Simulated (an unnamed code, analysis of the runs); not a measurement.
# linear Te chain: one bond drawn out, part 4 of 4

How fast does the current decay across a gap in a linear Te chain?

unnamed code; DFT RPBE, plane waves, PAW; relaxation of a chain's period (the session's first sound run).

So far, conductance of the junction (G₀): step 4 (transmission, stretch of the bond -0.2 Å) 2.95; step 8 (stretch of the bond 1.2 Å) 0.909; step 9 (stretch of the bond 1.8 Å) 0.225; step 11 (stretch of the bond 2.5 Å) 0.0403; step 12 (stretch of the bond 3.3 Å) 0.00582.

### Step 13. Transmission between the leads, stretch of the bond 4.2 Å

Level of this step: DFT RPBE, plane waves, PAW; transmission of a junction in a chain (unnamed code).

The bond is now opened by 4.2 Å, the other bonds kept.

The cell differs from the one that the last finished run ended in (c 36.555 → 37.455 Å).

The input, input.yaml:

```yaml
crystal:
  lattice:
    - [7.5, 0.0, 0.0]
    - [0.0, 7.5, 0.0]
    - [0.0, 0.0, 37.4553794528]
  atoms:
    - { symbol: Te, position: [0.5, 0.5, 0.0] }
    - { symbol: Te, position: [0.5, 0.5, 0.073988881] }
    - { symbol: Te, position: [0.5, 0.5, 0.147977762] }
    - { symbol: Te, position: [0.5, 0.5, 0.221966644] }
    - { symbol: Te, position: [0.5, 0.5, 0.295955525] }
    - { symbol: Te, position: [0.5, 0.5, 0.369944406] }
    - { symbol: Te, position: [0.5, 0.5, 0.556066713] }
    - { symbol: Te, position: [0.5, 0.5, 0.630055594] }
    - { symbol: Te, position: [0.5, 0.5, 0.704044475] }
    - { symbol: Te, position: [0.5, 0.5, 0.778033356] }
    - { symbol: Te, position: [0.5, 0.5, 0.852022238] }
    - { symbol: Te, position: [0.5, 0.5, 0.926011119] }
kpoints:
  mp_grid: { grid: [1, 1, 4] }
scf:
  occupations: { method: fermi_dirac, width: 0.05 }
hamiltonian:
  xc: rpbe
output:
  transmission:
    e_range: [-2, 2]
    de: 0.035
    kmesh: [1, 1]
    reduced_basis: true
    leads: [[11, 0]]
  dos: { projected: true, e_range: [-4, 3] }
  write_potential: true
  write_density: true
  volumetric_format: npy
```

The run is started by

```
> dft run input.yaml --threads 4 --pin off --max-ram 8192MiB --backend cpu --events-out ev --progress --plain --runs-dir out
```

Numbers of over 12 decimals in the logs are rounded to 6 here.

The log of the run:

```text
[...]
Crystal: 12 atoms, lattice volume = 2106.865 Å³
Basis set: ecut = 420 eV, 41189 PW (Γ)
Bands: 116, of which v1, the nominal top of the filled ones, is band 96 counted from 1 (95 counted from 0)
Symmetry: 16 space group operations
[...]
k-points: 3 of 4
[...]
basis      : 497 plane waves across, 47 finite elements along
  points     : 1, standing for a mesh of 1 x 1
[...]
filled         : 32.9 meV over the level at which it is neutral
    channels       : 3.000000e0 a spin
[...]
junction   : crystal 0 to crystal 0, -0.69 to 34.00 Å
    transmission   : 6.353316e-4 a spin
[...]
conductance    : 8.7677e10 S/m² at 300 K (8.7726e10 on every other energy)
[...]
resistance     : 1.1403e1 Ω µm² beyond half of each lead's own
[key lines of the parts left out:]
SCF converged after 9 iterations
Free energy (F): -83859.597080 eV
Fermi energy:    -2.517163 eV
```

Elapsed: 36 s, on 4 threads of Intel Xeon 6975P-C (Granite Rapids), shared host; peak memory 3.6 GiB.

Table of transmission, one spin by energy, zero at the Fermi level:

```
energy (eV)  transmission, one spin
     -2.000                  6.4e-5
     -1.790                  7.9e-5
     -1.615                  9.6e-5
     -1.405                  1.2e-4
     -1.195                  1.5e-4
     -0.985                  1.9e-4
     -0.810                  2.2e-4
     -0.600                  2.8e-4
     -0.390                  3.6e-4
     -0.215                  4.5e-4
     -0.005                  6.4e-4
      0.205                  7.2e-4
      0.415                  7.5e-4
      0.590                  8.8e-4
      0.800                 0.00100
      1.010                 0.00125
      1.185                 0.00150
      1.395                 0.00188
      1.605                 0.00237
      1.815                 0.00301
```

The conductance is 6.4e-4 G₀, with 3 channels a spin open in the lead. The conductance is 0.11 times that of the last run that gave one. The lead's Hamiltonian steps by 91.6 meV, which the program calls too much for a lead. The largest term of the program's error estimate is 23 %.

### Step 14. Comparing the runs

Times are for 4 threads of Intel Xeon 6975P-C (Granite Rapids), shared host. The series side by side:

| no. | stretch of the bond (Å) | conductance at 300 K (G₀) | time | memory (GiB) |
| --- | --- | --- | --- | --- |
| 1 | -0.2 | 2.947 | 32 s | 3.2 |
| 2 | 0.3 | 2.845 | 40 s | 3.3 |
| 3 | 0.7 | 2.098 | 40 s | 3.3 |
| 4 | 1.2 | 0.9094 | 41 s | 3.4 |
| 5 | 1.8 | 0.2250 | 30 s | 3.4 |
| 6 | 2.5 | 0.04028 | 30 s | 3.5 |
| 7 | 3.3 | 0.005822 | 34 s | 3.5 |
| 8 | 4.2 | 6.37e-4 | 36 s | 3.6 |

The runs together. Table of transmission by energy, zero at the Fermi level:

| energy (eV) | -0.2 | 0.3 | 1.2 | 1.8 | 3.3 | 4.2 |
| --- | --- | --- | --- | --- | --- | --- |
| -2.000 | 2.41 | 1.41 | 0.199 | 0.0409 | 7.4e-4 | 6.4e-5 |
| -1.790 | 2.69 | 1.78 | 0.222 | 0.0466 | 9.0e-4 | 7.9e-5 |
| -1.615 | 2.76 | 2.05 | 0.250 | 0.0528 | 0.00105 | 9.6e-5 |
| -1.405 | 2.80 | 2.24 | 0.279 | 0.0600 | 0.00127 | 1.2e-4 |
| -1.195 | 2.84 | 2.39 | 0.315 | 0.0684 | 0.00152 | 1.5e-4 |
| -0.985 | 2.86 | 2.52 | 0.366 | 0.0802 | 0.00185 | 1.9e-4 |
| -0.810 | 2.88 | 2.58 | 0.412 | 0.0912 | 0.00218 | 2.2e-4 |
| -0.600 | 2.89 | 2.64 | 0.464 | 0.105 | 0.00264 | 2.8e-4 |
| -0.390 | 2.92 | 2.72 | 0.547 | 0.125 | 0.00326 | 3.6e-4 |
| -0.215 | 2.94 | 2.79 | 0.687 | 0.160 | 0.00415 | 4.5e-4 |
| -0.005 | 2.95 | 2.85 | 0.915 | 0.226 | 0.00583 | 6.4e-4 |
| 0.030 | 2.95 | 2.85 | 0.935 | 0.233 | 0.00606 | 6.6e-4 |
| 0.065 | 2.95 | 2.85 | 0.942 | 0.236 | 0.00622 | 6.9e-4 |
| 0.205 | 2.94 | 2.83 | 0.835 | 0.208 | 0.00610 | 7.2e-4 |
| 0.415 | 2.91 | 2.69 | 0.566 | 0.148 | 0.00562 | 7.5e-4 |
| 0.590 | 2.85 | 2.56 | 0.519 | 0.145 | 0.00616 | 8.8e-4 |
| 0.660 | 2.80 | 2.53 | 0.641 | 0.181 | 0.00720 | 0.00100 |
| 0.800 | 0.967 | 0.926 | 0.338 | 0.114 | 0.00635 | 0.00100 |
| 1.010 | 0.966 | 0.926 | 0.346 | 0.120 | 0.00746 | 0.00125 |
| 1.185 | 0.966 | 0.926 | 0.352 | 0.126 | 0.00855 | 0.00150 |
| 1.395 | 0.965 | 0.926 | 0.359 | 0.134 | 0.0101 | 0.00188 |
| 1.605 | 0.965 | 0.925 | 0.365 | 0.141 | 0.0119 | 0.00237 |
| 1.815 | 0.964 | 0.925 | 0.372 | 0.149 | 0.0142 | 0.00301 |

### Step 15. The trend

This step: exponential fit of the tunnelling conductance (analysis of the runs above).

A straight line through the logarithm tests for exponential decay.

The conductance of the junction by stretch of one bond:

```
stretch of one bond (Å)  conductance of the junction (G₀)
                  1.800                             0.225
                  2.500                            0.0403
                  3.300                           0.00582
                  4.200                            6.4e-4
```

Least-squares line through the logarithm of the conductance of the junction (ln values against stretch of one bond). The fit:

| slope | intercept | r.m.s. residual | points |
| --- | --- | --- | --- |
| -2.442 | 2.902 | 0.007421 | 4 |

By hand, from the two widest gaps: β = ln(0.00582 / 6.4e-4) / 0.9 Å = 2.46 per Å. With G ∝ exp(−2κd), κ = 1.230 Å⁻¹, and a flat barrier of ħ²κ²/2m = 3.81 eV·Å² × κ² = 5.76 eV would give it.

### Step 16. A varied input

This step: DFT RPBE, plane waves, PAW; transmission of a junction in a chain; changed: scf.occupations.method = "fermi_dirac", scf.occupations.width = 0.2, kpoints.mp_grid.grid = [1, 1, 1], basis.ecutwfc = "700 eV" (unnamed code).

The atoms of the transmission run (1.2 Å) are kept and the input is varied, to see whether the result depends on it.

input.yaml, the sections that differ from step 13:

```yaml
crystal:
  lattice:
    - [7.5, 0.0, 0.0]
    - [0.0, 7.5, 0.0]
    - [0.0, 0.0, 34.4553794528]
  atoms:
    - { symbol: Te, position: [0.5, 0.5, 0.0] }
    - { symbol: Te, position: [0.5, 0.5, 0.080431029] }
    - { symbol: Te, position: [0.5, 0.5, 0.160862058] }
    - { symbol: Te, position: [0.5, 0.5, 0.241293087] }
    - { symbol: Te, position: [0.5, 0.5, 0.321724116] }
    - { symbol: Te, position: [0.5, 0.5, 0.402155145] }
    - { symbol: Te, position: [0.5, 0.5, 0.517413827] }
    - { symbol: Te, position: [0.5, 0.5, 0.597844855] }
    - { symbol: Te, position: [0.5, 0.5, 0.678275884] }
    - { symbol: Te, position: [0.5, 0.5, 0.758706913] }
    - { symbol: Te, position: [0.5, 0.5, 0.839137942] }
    - { symbol: Te, position: [0.5, 0.5, 0.919568971] }
kpoints:
  mp_grid: { grid: [1, 1, 1] }
scf:
  occupations: { method: fermi_dirac, width: 0.2 }
basis:
  ecutwfc: "700 eV"
# hamiltonian, output: as in step 13
```

The log of the run:

```text
band count auto-derived: 132 (N_el = 192.0; filled up to band 96; 116 by the electrons, moments and atoms)
[...]
Crystal: 12 atoms, lattice volume = 1938.115 Å³
Basis set: ecut = 700 eV, 81545 PW (Γ)
Bands: 132, of which v1, the nominal top of the filled ones, is band 96 counted from 1 (95 counted from 0)
Symmetry: 16 space group operations
[...]
k-points: 1
[...]
SCF iter   1: F=—  HF=-83860.466842 eV  |F-HF|=—  |Δ(HF+E_count)|=         —  Δρ=3.25e-3  dr2=4.76e0  ethr=1.77e-3  ⟨swp⟩=24.0  Hψ=833  notcnv=0  defer=1
[...]
SCF iter   9: F=-83860.324922 eV  HF=-83860.324922 eV  |F-HF|=1.20e-8  |Δ(HF+E_count)|=   4.61e-9  Δρ=7.38e-7  dr2=2.51e-8  ethr=5.21e-11  ⟨swp⟩=89.0  Hψ=641  notcnv=0
SCF 1 converged in 9 iterations: F = -83860.324922 eV  dr2 = 2.51e-8
[...]
transmission: 56 of 336 steps passed
transmission: 112 of 336 steps passed
[...]
transmission: 336 of 336 steps passed
[...]
SCF converged after 9 iterations
Free energy (F): -83860.324922 eV
[...]
Internal energy: -83858.418717 eV  (E = F + TS)
E sigma→0 (E₀):  -83859.371819 eV
Entropy (-TS):   -1.906205 eV (-158.850 meV/atom)
Fermi energy:    -2.312931 eV
[...]
--- Band table (eV) ---
  k-point 0: bands = [... 92 lower, -2.7941, -2.6212, -2.5240, -2.5240, -2.0906, -2.0906, -1.8880, -1.8860, ... 32 higher]
--- Transmission ---
  basis      : 829 plane waves across, 56 finite elements along
  points     : 1, standing for a mesh of 1 x 1
[...]
filled         : 14.8 meV under the level at which it is neutral
    channels       : 3.000000e0 a spin
[...]
junction   : crystal 0 to crystal 0, -0.69 to 31.00 Å
    transmission   : 7.350416e-1 a spin
[...]
conductance    : 1.0116e14 S/m² at 300 K (1.0117e14 on every other energy)
[...]
resistance     : 7.4651e-3 Ω µm² beyond half of each lead's own
```

Elapsed: 55 s, on 4 threads; peak memory 2.5 GiB; 2.6 min of CPU time.

Residual by cycle:

cycle, log10 residual and a bar from the least value:
```
        1        0.7 ##############################
        2       -1.4 #######################
        3       -1.7 #####################
        4       -2.9 #################
        5       -3.8 ##############
        6       -4.8 ##########
        7       -5.8 #######
        8       -6.5 ####
        9       -7.6
```

The run finished with changed settings (scf.occupations.method = "fermi_dirac", scf.occupations.width = 0.2, kpoints.mp_grid.grid = [1, 1, 1] and basis.ecutwfc = "700 eV"); it serves as a test.

### Step 17. A repeat with changed settings

This step: DFT RPBE, plane waves, PAW; transmission of a junction in a chain; changed: ecutwfc = 400, scf.max_iter = 80 (unnamed code).

The input of the transmission run (1.2 Å) is made doubtful on purpose.

input.yaml: that of step 16 with these lines changed.

```diff
@@ -19,5 +19,6 @@
 kpoints:
-  mp_grid: { grid: [1, 1, 1] }
+  mp_grid: { grid: [1, 1, 4] }
 scf:
-  occupations: { method: fermi_dirac, width: 0.2 }
+  occupations: { method: fermi_dirac, width: 0.05 }
+  max_iter: 80
 hamiltonian:
@@ -35,3 +36,2 @@
   volumetric_format: npy
-basis:
-  ecutwfc: "700 eV"
+ecutwfc: 400
```

The log of the run:

```text
Error: YAML parse error: error: line 37 column 1: unknown field `ecutwfc`, expected one of crystal, accuracy, basis, kpoints, hamiltonian, magnetization, projection, total_charge, correlation, batch, efield, external_charges, scf, relax, neb, saddle, md, ramp, phonons, dielectric, real_time, elastic, magnetic_configurations, gw, evaluate, workflow, output, checkpoint, execution
  --> <input>:37:1
   |
35 |   write_density: true
36 |   volumetric_format: npy
37 | ecutwfc: 400
   | ^ unknown field `ecutwfc`, expected one of crystal, accuracy, basis, kpoints, hamiltonian, magnetization, projection, total_charge, correlation, batch, efield, external_charges, scf, relax, neb, saddle, md, ramp, phonons, dielectric, real_time, elastic, magnetic_configurations, gw, evaluate, workflow, output, checkpoint, execution
```

Elapsed: 0.03 s, on 4 threads; peak memory 0.03 GiB.

The program refused the input before any cycle.

The program's message: “Error: YAML parse error: error: line 37 column 1: unknown field `ecutwfc`, expected one of crystal, accuracy, basis, kpoints, hamiltonian, magnetization, projection, total_charge, correlation, batch, …”

The change that led to it: ecutwfc = 400.

### Step 18. Outcome

| Item | Value |
| --- | --- |
| conductance, bond stretched by -0.2 Å | 2.95 G₀ |
| conductance, bond stretched by 0.3 Å | 2.84 G₀ |
| conductance, bond stretched by 0.7 Å | 2.10 G₀ |
| conductance, bond stretched by 1.2 Å | 0.909 G₀ |
| conductance, bond stretched by 1.8 Å | 0.225 G₀ |
| conductance, bond stretched by 2.5 Å | 0.0403 G₀ |
| conductance, bond stretched by 3.3 Å | 0.00582 G₀ |
| conductance, bond stretched by 4.2 Å | 6.4e-4 G₀ |
| mean slope of −ln G over the 4 widest gaps | 2.44 per Å, one decade in 0.94 Å |

The conductance falls from 2.95 G₀ to 6.4e-4 G₀ as the bond goes from -0.2 to 4.2 Å of stretch. If the last points tunnel through a flat barrier, the slope of 2.44 per Å, fitted over the 4 widest gaps, answers to an apparent barrier of 5.7 eV; this is no work function, since the chain's confinement and orbital character enter. The other bonds were kept at the relaxed length, so the jump to contact of a real chain is absent. Transport is coherent and elastic here: the atoms are frozen, so scattering by vibrations plays no part. Spin-orbit coupling is left out, which matters for the bands of heavy atoms. In 7 runs the program finds the step of the lead's Hamiltonian too large, so longer leads may change the transmission. One term of the program's error estimate for a conductance, of a junction or of the perfect wire, reaches 23 % in this session. The lead's cell of one atom keeps the chain straight and evenly spaced; a zigzag or dimerised form may lie lower.

[Logs are printed without paths, hosts, clocks, repeated set-up lines and the standing remarks that a program may print on its own settings, such as how far it seeks lower states.]

[Hosts, paths, dates, database ids (printed as entryN), source tags and the programs' standing remarks are cut or masked in the printed files.]
